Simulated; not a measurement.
# Blue phosphorene bilayer (AA) in a perpendicular field, part 2 of 3

What dipole does a perpendicular field induce in the blue phosphorene bilayer (AA), and does the gap follow? A positive field points along +c.

Plane-wave DFT, LDA, built-in PAW.

So far. Step 2 (Relaxation): The lattice constant a goes from 3.280 to 3.221 Å.

### Step 3. Atoms held, field 0, start network

A sawtooth potential applies the field, turning back in the middle of the vacuum. With the dipole correction the typed value is the field outside the slab. The induced dipole is small, so the SCF threshold is tight.

The cell differs from the one that the last finished run ended in (c 42.380 → 23.609 Å).

The input, input.yaml:

```yaml
crystal:
  lattice:
    - [3.2209337385, 0.0, 0.0]
    - [-1.6104668692, 2.7894104414, 0.0]
    - [0.0, 0.0, 23.6093125]
  atoms:
    - { symbol: P, position: [0.6666666667, 0.3333333333, 0.3812055095] }
    - { symbol: P, position: [0.3333333333, 0.6666666667, 0.4337706634] }
    - { symbol: P, position: [0.6666666667, 0.3333333333, 0.5662293366] }
    - { symbol: P, position: [0.3333333333, 0.6666666667, 0.6187944905] }
kpoints:
  mp_grid: { grid: [18, 18, 1] }
  band_path:
    path: [[0, 0, 0], [0.5, 0, 0], [0.33333333, 0.33333333, 0], [0, 0, 0]]
    npoints: 16
hamiltonian:
  xc: lda
scf:
  occupations: { method: fermi_dirac, width: 0.05 }
  convergence: { dr2_threshold: 1.0e-10 }
efield:
  axis: 3
  dipole_correction: true
  ramp_position: 0.97
  ramp_width: 0.06
  amplitude: 0
output:
  dos: { projected: true, e_range: [-6, 5] }
  bader: true
  write_potential: true
  write_density: true
  volumetric_format: npy
  elf: true
```

Started as:

```console
> dft run input.yaml --threads 2 --pin off --max-ram 3072MiB --backend cpu --events-out ev --progress --plain --runs-dir out
```

Numbers of over 12 decimals in the logs are rounded to 6 here.

Output:

```text
[...]
Crystal: 4 atoms, lattice volume = 212.118 Å³
Basis set: ecut = 420 eV, 4231 PW (Γ)
Bands: 14, of which v1, the nominal top of the filled ones, is band 10 counted from 1 (9 counted from 0)
Symmetry: 6 space group operations
k-points: 37 of 324 (time reversal used)
[...]
SCF iter   1: F=—  HF=-2903.489188 eV  |F-HF|=—  |Δ(HF+E_count)|=         —  Δρ=3.14e-3  dr2=3.86e-2  ethr=1.77e-3  p=0.000 e·Å  D=2.13e-14 V/Å  ΔV_dip=-0.00 eV  dr2_dipole=1.55e-10  V_vac-E_F(+/−)=5.02/5.02 eV  ⟨swp⟩=10.3  Hψ=4814  notcnv=0
efield: sawtooth ramp at fractional position 0.9700 (set: `efield.ramp_position`, or a place that a band, a saddle search or an elastic batch's reference lends), width 0.0600; the density the first Hamiltonian is built on has a dipole p = 0.000 e·Å; the dipole correction subtracts the counter field D = 2.13e-14 V/Å, which shifts the + side's vacuum level by -0.00 eV against the − side's; the planar-averaged density in the ramp window peaks in size at 2.0e-6 e/Å³
[...]
SCF iter   2: F=—  HF=-2903.506374 eV  |F-HF|=—  |Δ(HF+E_count)|=   1.72e-2  Δρ=3.20e-3  dr2=1.64e-1  ethr=1.93e-4  p=0.000 e·Å  D=8.14e-6 V/Å  ΔV_dip=-0.00 eV  dr2_dipole=2.41e-9  V_vac-E_F(+/−)=5.41/5.41 eV  ⟨swp⟩=4.4  Hψ=1416  notcnv=0  recentre
[...]
SCF iter  11: F=-2903.485374 eV  HF=-2903.485374 eV  |F-HF|=5.18e-11  |Δ(HF+E_count)|=  3.99e-10  Δρ=9.03e-8  dr2=4.96e-11  ethr=1.00e-12  p=0.000 e·Å  D=6.93e-7 V/Å  ΔV_dip=-0.00 eV  dr2_dipole=1.69e-11  V_vac-E_F(+/−)=5.25/5.25 eV  ⟨swp⟩=3.2  Hψ=2431  notcnv=0
SCF 1 converged in 11 iterations: F = -2903.485374 eV  dr2 = 4.96e-11
[...]
NSCF: frozen V_eff on 49 k-points
efield: sawtooth ramp at fractional position 0.9700 (kept from the solve that this one continues, or follows in the run), width 0.0600; the density the first Hamiltonian is built on has a dipole p = 0.000 e·Å; the dipole correction subtracts the counter field D = 6.93e-7 V/Å, which shifts the + side's vacuum level by -0.00 eV against the − side's; the planar-averaged density in the ramp window peaks in size at 1.3e-8 e/Å³
[...]
SCF converged after 11 iterations
Free energy (F): -2903.485374 eV
[...]
Internal energy: -2903.485351 eV  (E = F + TS)
E sigma→0 (E₀):  -2903.485362 eV
Entropy (-TS):   -0.000023 eV (-0.006 meV/atom)
Fermi energy:    -0.783973 eV
Dipole field:    D = -0.000005 V/Å  (p = -0.000005 e·Å, saw-weighted, corrected)
Work function:   Φ+ = 5.2481 eV   Φ− = 5.2480 eV
Levels:          The Fermi level and band energies are counted from a zero that moves with the ramp; work functions are not
[...]
--- Band table (eV; the first three rows and the last of 37) ---
  k-point 0: bands = [... 6 lower, -1.9388, -1.8862, -1.8862, -1.3977, 2.1020, 2.1020, 2.1295, 2.1295]
  k-point 1: bands = [... 6 lower, -2.3436, -2.0663, -2.0116, -1.3653, 1.9596, 1.9902, 2.2660, 2.2871]
  k-point 2: bands = [... 6 lower, -3.0613, -2.3855, -2.3266, -1.3066, 1.5577, 1.6148, 2.6516, 2.6949]
  k-point 36: bands = [... 6 lower, -4.0696, -4.0696, -3.3814, -3.3814, -0.4487, 0.4666, 2.9069, 2.9069]
--- Bader charges: 4 sites ---
  site symbol  charge [e]  shift [e]
     0      P     -0.0008     0.0000
     1      P      0.0008     0.0000
     2      P      0.0008     0.0000
     3      P     -0.0008     0.0000
  estimated error of the sums over rays = 2.0e-4 e
```

Elapsed: 48 s, on 2 threads of Arm Neoverse N1, shared host; peak memory 0.4 GiB.

This step gave:

```
dipole along the normal            : -5.49e-6 e·Å
gap along the path                 : 0.7958 eV
smallest direct gap along the path : 1.612 eV
ionisation energy, upper face      : 5.709 eV
electron affinity, upper face      : 4.913 eV
gap, the smaller of path and mesh  : 0.7945 eV
```

Running mean over a fixed 2.5 Å (it still follows the layers) of the planar mean; the ramp of the sawtooth is left out. Table of electron's electrostatic potential energy less the Fermi level by z:

z (Å), electron's electrostatic potential energy less the Fermi level (eV) and a bar from the least value:
```
        3        5.2 ##############################
        4        5.2 ##############################
        5        5.2 ##############################
        6        5.2 ##############################
        7        4.4 ############################
        8       -1.4 #################
        9       -8.0 #####
       10       -9.5 ##
       11       -3.3 ##############
       12       -0.3 ###################
       13       -5.5 ##########
       14      -10.6 
       15       -5.3 ##########
       16        1.4 #######################
       17        5.0 #############################
       18        5.2 ##############################
       19        5.2 ##############################
       20        5.2 ##############################
```

The density of states has structure finer than the step of the table below, so its rows give means over 0.25 eV, whole bins alone (the curve runs from -6 to 2.3 eV). Peaks (eV: height): -4.950: 3.83, -2.200: 5.21, -1.950: 4.74, -1.620: 6.01, -0.490: 4.50, 1.910: 3.95, 1.990: 3.94.

Table of density of states by energy, zero at the Fermi level of the run, which the smearing sets inside the gap; means over each step:

energy (eV), density of states (states/eV a cell) and a bar:
```
    -5.75       1.66 ##############
    -5.50       2.47 #####################
    -5.25       1.67 ##############
    -5.00       3.32 ############################
    -4.75       2.06 #################
    -4.50       1.84 ################
    -4.25       2.34 ####################
    -4.00       2.08 ##################
    -3.75       2.18 ###################
    -3.50       2.93 #########################
    -3.25       1.84 ################
    -3.00       1.48 #############
    -2.75       2.25 ###################
    -2.50       1.89 ################
    -2.25       2.98 #########################
    -2.00       3.03 ##########################
    -1.75       3.54 ##############################
    -1.50       2.67 #######################
    -1.25       0.86 #######
    -1.00       0.55 #####
    -0.75       0.68 ######
    -0.50       1.62 ##############
    -0.25       0.00 
     0.00       0.00 
     0.25       0.01 
     0.50       0.52 ####
     0.75       1.08 #########
     1.00       1.39 ############
     1.25       1.96 #################
     1.50       2.67 #######################
     1.75       2.68 #######################
     2.00       3.11 ##########################
```

Projected DOS per atom over height of the atomic layer and energy from the Fermi level. Layers: P P P P from below.

Ten even steps from '_' (0.00 states/eV) to '@' (0.97 states/eV), each cell a mean:
```
********
********
========
::::::::
........
________
________
--====--
........
::::::::
@@%%%%@@
%%####%%
++++++++
==++++==
========
##****##
++++++++
++++++++
========
##****##
==****==
--------
```
Columns: height of the atomic layer (Å) from 9 to 14.6 (not evenly spaced); rows upwards: energy from the Fermi level (eV) from -5.96 to 2.23.

The electronic bands at the labelled points (eV, zero at the Fermi level of the run, which the smearing sets inside the gap):

```csv
point,band 7,band 8,band 9,band 10,band 11,band 12,band 13,band 14
Γ,-1.15,-1.10,-1.10,-0.61,2.89,2.89,2.91,2.91
halfway,-2.59,-2.52,-1.79,-0.62,1.04,1.32,3.73,4.07
M,-3.44,-3.37,-2.96,-2.33,0.68,0.83,1.85,2.97
halfway,-4.12,-3.39,-2.86,-2.24,1.51,1.75,2.94,3.40
K,-3.29,-3.29,-2.60,-2.60,0.34,1.25,3.69,3.69
halfway,-3.99,-3.90,-1.63,-0.70,2.33,2.63,2.94,3.41
Γ,-1.15,-1.10,-1.10,-0.61,2.89,2.89,2.91,2.91
```

ELF in the ca plane at fractional y = 0.333, with atoms of P within 0.2 Å of it. It is the smooth field of the valence electrons, not physical close to the nuclei.

Ten even steps from '0' (0.00) to '9' (0.97), each cell a mean:
```
00000000135788877764310278877764321000000000
00000000268999514642100599514642100000000000
00000001369999201531001699301442000000000000
00000000258999525642100599625652100000000000
00000000025788777765420268777765432100000000
00000000001233456666651023456666765310000000
00000000000001134567762001124567776420000000
00000000001234556666651024456666765310000000
```
Columns run along c (16.0 Å, from fractional 0.15 to 0.83 of the cell), rows up along a (3.2 Å). Atoms in or near the plane, at fractional coordinates: P at (0.38, 0.67), P at (0.57, 0.67).

Valence density in the ca plane at fractional y = 0.333, with atoms of P within 0.2 Å of it. It is the smooth field of the valence electrons, not physical close to the nuclei.

Ten even steps from '0' (0.00 e/Å³) to '9' (0.72 e/Å³), each cell a mean:
```
00000000000025788643110124788753100000000000
00000000000149758742100148858842100000000000
00000000000259516741000159615742100000000000
00000000000148869742100148868842100000000000
00000000000024678653210124678753210000000000
00000000000001245554310001245554310000000000
00000000000001124555310001124555310000000000
00000000000012345554210011345554310000000000
```
Columns run along c (16.0 Å, from fractional 0.15 to 0.83 of the cell), rows up along a (3.2 Å). Atoms in or near the plane, at fractional coordinates: P at (0.38, 0.67), P at (0.57, 0.67).

Electrostatic potential energy in the ca plane at fractional y = 0.333, with atoms of P within 0.2 Å of it. With pseudopotentials it is smooth inside the atoms' cores, unlike the true potential.

Ten even steps from '0' (-57 eV) to '9' (4 eV), each cell a mean:
```
99999999999998656889999998656889999999999999
99999999999985001689999985101689999999999999
99999999999983000589999984000489999999999999
99999999999985102689999986102689999999999999
99999999999998657888999998656888999999999999
99999999999999988888899999988888899999999999
99999999999999998877899999998877899999999999
99999999999999888888999999888888899999999999
```
Columns run along c (16.0 Å, from fractional 0.15 to 0.83 of the cell; values clipped at the 3rd and 97th percentile), rows up along a (3.2 Å). Atoms in or near the plane, at fractional coordinates: P at (0.38, 0.67), P at (0.57, 0.67).

The gap is 0.79 eV, with the valence edge 5.71 eV and the conduction edge 4.91 eV under the upper vacuum level.

### Step 4. Single point, field 0.1 V/Å

Changes to input.yaml since step 3:

```diff
@@ -23,8 +23,6 @@
   dipole_correction: true
-  ramp_position: 0.97
-  ramp_width: 0.06
-  amplitude: 0
+  ramp_position: 0.9479
+  ramp_width: 0.1042
+  amplitude: 0.1
 output:
-  dos: { projected: true, e_range: [-6, 5] }
-  bader: true
   write_potential: true
@@ -32,2 +30 @@
   volumetric_format: npy
-  elf: true
```

Output:

```text
[...]
Crystal: 4 atoms, lattice volume = 212.118 Å³
Basis set: ecut = 420 eV, 4231 PW (Γ)
Bands: 14, of which v1, the nominal top of the filled ones, is band 10 counted from 1 (9 counted from 0)
Symmetry: 6 space group operations
k-points: 37 of 324 (time reversal used)
[...]
--- Band table (eV; the first three rows and the last of 37) ---
  k-point 0: bands = [... 6 lower, -1.9518, -1.8744, -1.8744, -1.3978, 2.0834, 2.0834, 2.1469, 2.1469]
  k-point 1: bands = [... 6 lower, -2.3326, -2.0790, -2.0001, -1.3654, 1.9418, 2.0068, 2.2455, 2.3065]
  k-point 2: bands = [... 6 lower, -3.0618, -2.3975, -2.3157, -1.3067, 1.5451, 1.6262, 2.6368, 2.7085]
  k-point 36: bands = [... 6 lower, -4.0715, -4.0713, -3.3901, -3.3713, -0.4502, 0.4670, 2.8989, 2.9124]
[key lines of the parts left out:]
SCF converged after 13 iterations
Free energy (F): -2903.487266 eV
Fermi energy:    -0.784795 eV
Dipole field:    D = 0.032291 V/Å  (p = 0.037852 e·Å, saw-weighted, corrected)
```

Elapsed: 19 s, on 2 threads; peak memory 0.39 GiB.

The dipole is 0.0379 e·Å, and the gap 0.793 eV.

### Step 5. Single point, field -0.1 V/Å

Changes to input.yaml since step 4:

```diff
@@ -25,3 +25,3 @@
   ramp_width: 0.1042
-  amplitude: 0.1
+  amplitude: -0.1
 output:
```

Output:

```text
[...]
Crystal: 4 atoms, lattice volume = 212.118 Å³
Basis set: ecut = 420 eV, 4231 PW (Γ)
Bands: 14, of which v1, the nominal top of the filled ones, is band 10 counted from 1 (9 counted from 0)
Symmetry: 6 space group operations
k-points: 37 of 324 (time reversal used)
[...]
--- Band table (eV; the first three rows and the last of 37) ---
  k-point 0: bands = [... 6 lower, -1.9518, -1.8744, -1.8744, -1.3978, 2.0834, 2.0834, 2.1469, 2.1469]
  k-point 1: bands = [... 6 lower, -2.3326, -2.0790, -2.0001, -1.3654, 1.9418, 2.0068, 2.2455, 2.3065]
  k-point 2: bands = [... 6 lower, -3.0618, -2.3975, -2.3157, -1.3067, 1.5451, 1.6262, 2.6368, 2.7085]
  k-point 36: bands = [... 6 lower, -4.0715, -4.0713, -3.3901, -3.3713, -0.4502, 0.4670, 2.8989, 2.9124]
[key lines of the parts left out:]
SCF converged after 13 iterations
Free energy (F): -2903.487266 eV
Fermi energy:    -0.784796 eV
Dipole field:    D = -0.032290 V/Å  (p = -0.037852 e·Å, saw-weighted, corrected)
```

Elapsed: 19 s, on 2 threads; peak memory 0.39 GiB; 37 s of CPU time.

The dipole is -0.0379 e·Å, and the gap 0.793 eV.

### Step 6. Atoms held, field 0.5 V/Å

Changes to input.yaml since step 5:

```diff
@@ -23,5 +23,5 @@
   dipole_correction: true
-  ramp_position: 0.9479
-  ramp_width: 0.1042
-  amplitude: -0.1
+  ramp_position: 0.8787
+  ramp_width: 0.2426
+  amplitude: 0.5
 output:
```

Output:

```text
[...]
Crystal: 4 atoms, lattice volume = 212.118 Å³
Basis set: ecut = 420 eV, 4231 PW (Γ)
Bands: 14, of which v1, the nominal top of the filled ones, is band 10 counted from 1 (9 counted from 0)
Symmetry: 6 space group operations
k-points: 37 of 324 (time reversal used)
[...]
--- Band table (eV; the first three rows and the last of 37) ---
  k-point 0: bands = [... 6 lower, -2.0704, -1.7840, -1.7840, -1.4005, 1.9587, 1.9587, 2.0466, 2.2436]
  k-point 1: bands = [... 6 lower, -2.2428, -2.1971, -1.9103, -1.3680, 1.8163, 2.1023, 2.1198, 2.4042]
  k-point 2: bands = [... 6 lower, -3.0708, -2.5146, -2.2269, -1.3085, 1.4248, 1.7167, 2.5150, 2.7026]
  k-point 36: bands = [... 6 lower, -4.1159, -4.1116, -3.4113, -3.3212, -0.4866, 0.4753, 2.8417, 2.9082]
[key lines of the parts left out:]
SCF converged after 15 iterations
Free energy (F): -2903.532737 eV
Fermi energy:    -0.804504 eV
Dipole field:    D = 0.161808 V/Å  (p = 0.189678 e·Å, saw-weighted, corrected)
```

It took 20 s on 2 threads; peak memory 0.4 GiB.

The dipole is 0.190 e·Å, and the gap 0.756 eV.

### Step 7. Single point, field -0.3 V/Å

Changes to input.yaml since step 6:

```diff
@@ -23,6 +23,8 @@
   dipole_correction: true
-  ramp_position: 0.8787
-  ramp_width: 0.2426
-  amplitude: 0.5
+  ramp_position: 0.9449
+  ramp_width: 0.1103
+  amplitude: -0.3
 output:
+  dos: { projected: true, e_range: [-6, 5] }
+  bader: true
   write_potential: true
@@ -30 +32,2 @@
   volumetric_format: npy
+  elf: true
```

Output:

```text
[...]
Crystal: 4 atoms, lattice volume = 212.118 Å³
Basis set: ecut = 420 eV, 4231 PW (Γ)
Bands: 14, of which v1, the nominal top of the filled ones, is band 10 counted from 1 (9 counted from 0)
Symmetry: 6 space group operations
k-points: 37 of 324 (time reversal used)
[...]
k-point 2: bands = [... 6 lower, -3.0651, -2.4509, -2.2711, -1.3069, 1.4902, 1.6719, 2.5800, 2.7566]
  k-point 36: bands = [... 6 lower, -4.0862, -4.0849, -3.4030, -3.3475, -0.4622, 0.4703, 2.8755, 2.9158]
--- Bader charges: 4 sites ---
  site symbol  charge [e]  shift [e]
     0      P      0.0168     0.0000
     1      P     -0.0089     0.0000
     2      P      0.0104     0.0001
     3      P     -0.0183     0.0001
  estimated error of the sums over rays = 2.9e-4 e
[key lines of the parts left out:]
SCF converged after 13 iterations
Free energy (F): -2903.502412 eV
Fermi energy:    -0.791131 eV
Dipole field:    D = -0.096938 V/Å  (p = -0.113634 e·Å, saw-weighted, corrected)
```

Run time: 48 s. Hardware: 2 threads; peak memory 0.4 GiB; 95 s of CPU time.

The dipole is -0.114 e·Å, and the gap 0.780 eV.

### Step 8. Response, atoms held

This step: plane-wave DFT, LDA, built-in PAW; response to a field along the normal, atoms held.

The dipoles give the slope, and the difference of two potentials shows where the field is screened.

This step gave:

| Item | Value |
| --- | --- |
| equivalent conductor thickness p/(ε₀AE) | 7.624 Å |
| distance between the outer atoms | 5.609 Å |

The dipole of the cell by applied field:

```csv
applied field (V/Å),dipole of the cell (e·Å)
-0.300,-0.114
-0.100,-0.0379
0.000,-5.5e-6
0.100,0.0379
0.500,0.190
```

Local field over the applied field, running mean. From the potentials at -0.1 and 0.1 V/Å; running mean over 2.5 Å. The local field over applied field by z:

z (Å), local field over applied field and a bar:
```
      4.5      0.997 ##############################
      5.0      0.992 ##############################
      5.5      0.979 #############################
      6.0      0.946 ############################
      6.5      0.875 ##########################
      7.0      0.749 ######################
      7.5      0.583 #################
      8.0      0.407 ###########
      8.5      0.238 ######
      9.0      0.112 ##
      9.5      0.055 
     10.0      0.059 
     10.5      0.105 ##
     11.0      0.166 ####
     11.5      0.201 #####
     12.0      0.203 #####
     12.5      0.177 ####
     13.0      0.118 ##
     13.5      0.066 
     14.0      0.051 
     14.5      0.094 #
     15.0      0.206 #####
     15.5      0.368 ##########
     16.0      0.544 ################
     16.5      0.715 #####################
     17.0      0.852 #########################
     17.5      0.935 ############################
     18.0      0.974 #############################
     18.5      0.990 ##############################
     19.0      0.997 ##############################
```

Electrons, planar mean, per unit field. The induced electron density by z:

```csv
z (Å),induced electron density (e/Å³ per V/Å)
4.13,5.1e-6
4.57,1.4e-5
5.02,3.5e-5
5.31,6.6e-5
5.75,1.6e-4
6.20,3.9e-4
6.64,8.6e-4
7.08,0.00171
7.38,0.00247
7.82,0.00336
8.26,0.00254
8.71,7.5e-4
9.15,9.0e-4
9.59,9.5e-5
9.89,-7.1e-4
10.33,-5.5e-4
10.77,-9.6e-4
11.21,-0.00161
11.66,-5.4e-4
11.95,5.4e-4
12.39,0.00161
12.84,9.6e-4
13.28,5.5e-4
13.72,7.1e-4
14.02,-9.5e-5
14.46,-9.0e-4
14.90,-7.5e-4
15.35,-0.00254
15.79,-0.00336
16.23,-0.00247
16.53,-0.00171
16.97,-8.6e-4
17.41,-3.9e-4
17.85,-1.6e-4
18.30,-6.6e-5
18.59,-3.5e-5
19.04,-1.4e-5
19.48,-5.1e-6
```

The smaller of the gaps on the path and on the k-mesh, counted as 0 under 0.03 eV. Table of gap by applied field:

```csv
applied field (V/Å),gap (eV)
-0.300,0.780
-0.100,0.793
0.000,0.794
0.100,0.793
0.500,0.756
```

By hand: between -0.1 and 0.1 V/Å the dipole changes by 0.07570 e·Å, a slope of 0.3785 e·Å²/V. A perfect conductor of thickness t has p = ε₀AEt, so t = 180.95 × 0.3785 / 8.985 = 7.62 Å (e/ε₀ = 180.95 V·Å, A in Å²).

The induced dipole is that of a conductor 7.62 Å thick.

[end of part 2 of 3]

[Logs are printed without paths, hosts, clocks, repeated set-up lines and the standing remarks that a program may print on its own settings, such as how far it seeks lower states.]

[Hosts, paths, dates, database ids (printed as entryN), source tags and the programs' standing remarks are cut or masked in the printed files.]

[Maps of the electrostatic potential energy from the program leave out the sawtooth potential of an applied field or a dipole correction, so their vacuum need not be flat; planar profiles and work functions include it.]

[The density of states shown here was stored with 400 of the rows of the run's finer table, so its peaks can read low, often by over a quarter, or be missed, and its means over a window can be off by a tenth or more.]
